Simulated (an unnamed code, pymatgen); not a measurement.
## Ga3Mo: calculated diffraction lines

Space group I4/mmm (no. 139), a = 3.7957 Å, c = 8.5619 Å.

| site | atom | x | y | z |
| --- | --- | --- | --- | --- |
| 2a | Mo | 0 | 0 | 0 |
| 4d | Ga | 1/2 | 0 | 1/4 |
| 2b | Ga | 1/2 | 1/2 | 0 |

A made-up structure: cell and coordinates come from a PBE relaxation of a made-up starting structure.

Q: Which lines appear with Cu Kα (mean) X-rays, λ = 1.54184 Å between 10° and 90°, and how strong are they (lines of intensity 0.5 or more; no thermal factor)?

```csv
2θ (°),d (Å),I,hkl
20.749,4.2810,0.8,002
25.673,3.4700,2.0,101
39.505,2.2811,0.6,103
39.634,2.2740,100.0,112
42.220,2.1405,20.8,004
47.933,1.8979,28.5,200
65.760,1.4201,21.4,204
70.124,1.3420,8.8,220
75.447,1.2600,14.2,116
83.677,1.1557,21.7,312
85.379,1.1370,10.4,224
```

The strongest lines are 112 at 39.63°, 200 at 47.93° and 312 at 83.68°. These are simulated lines (pymatgen; kinematic powder X-ray diffraction, neutral independent atoms without anomalous dispersion, Lorentz-polarisation factor of an unpolarised beam without monochromator).

Intensity goes as |F|² × multiplicity × Lorentz-polarisation factor, with F = Σ f exp(−B s²) × Σ exp 2πi(hx + ky + lz) over the elements, s = sin θ/λ (f in electrons):

| hkl | s (Å⁻¹) | Mo: f·T × phase sum | Ga: f·T × phase sum | abs F | m | LP | I |
| --- | --- | --- | --- | --- | --- | --- | --- |
| 112 | 0.220 | 32.16 × (2.00) | 24.23 × (6.00) | 209.7 | 8 | 14.7 | 100.0 |
| 224 | 0.440 | 23.54 × (2.00) | 17.19 × (6.00) | 150.2 | 8 | 3.0 | 10.4 |
| 220 | 0.373 | 25.61 × (2.00) | 19.16 × (6.00) | 166.2 | 4 | 4.1 | 8.8 |

For 112, |F| is 100 % of what all atoms in phase would give; for 224 it is 100 %.

Give the powder pattern for neutrons of λ = 1 Å, 2θ from 1° to 50° (lines of intensity 0.1 or more; isotropic B of 1.02 Å² (Mo) and 1.07 Å² (Ga)).

```csv
2θ (°),d (Å),I,hkl
25.404,2.2740,100.0,112
27.017,2.1405,21.9,004
30.550,1.8979,33.7,200
41.231,1.4201,34.6,204
43.750,1.3420,15.1,220
46.761,1.2600,25.9,116
```

The strongest lines are 112 at 25.40°, 204 at 41.23° and 200 at 30.55°. Calculated with pymatgen: kinematic powder neutron diffraction, constant wavelength, bound coherent scattering lengths of natural elements, Lorentz factor 1/(sin² θ cos θ), nuclear scattering alone.

Scattering powers: Mo Z = 42, b = 6.715 fm and Ga Z = 31, b = 7.288 fm.

What the underlying runs cost (Ga3Mo), all on 4 threads of Arm Neoverse V2, shared host:

| program | run | level | atoms | k-mesh | cutoff | wall time |
| --- | --- | --- | --- | --- | --- | --- |
| pymatgen | X-ray powder pattern | – | – | – | – | 1.3 s |
| pymatgen | neutron powder pattern | – | – | – | – | 1.3 s |
| unnamed code | cell relaxation | PBE | 4 | 10×10×10 | 420 eV | 15 s |

[Logs are printed without paths, hosts, clocks, repeated set-up lines and the standing remarks that a program may print on its own settings, such as how far it seeks lower states.]

[A formula made up here can match a known compound.]
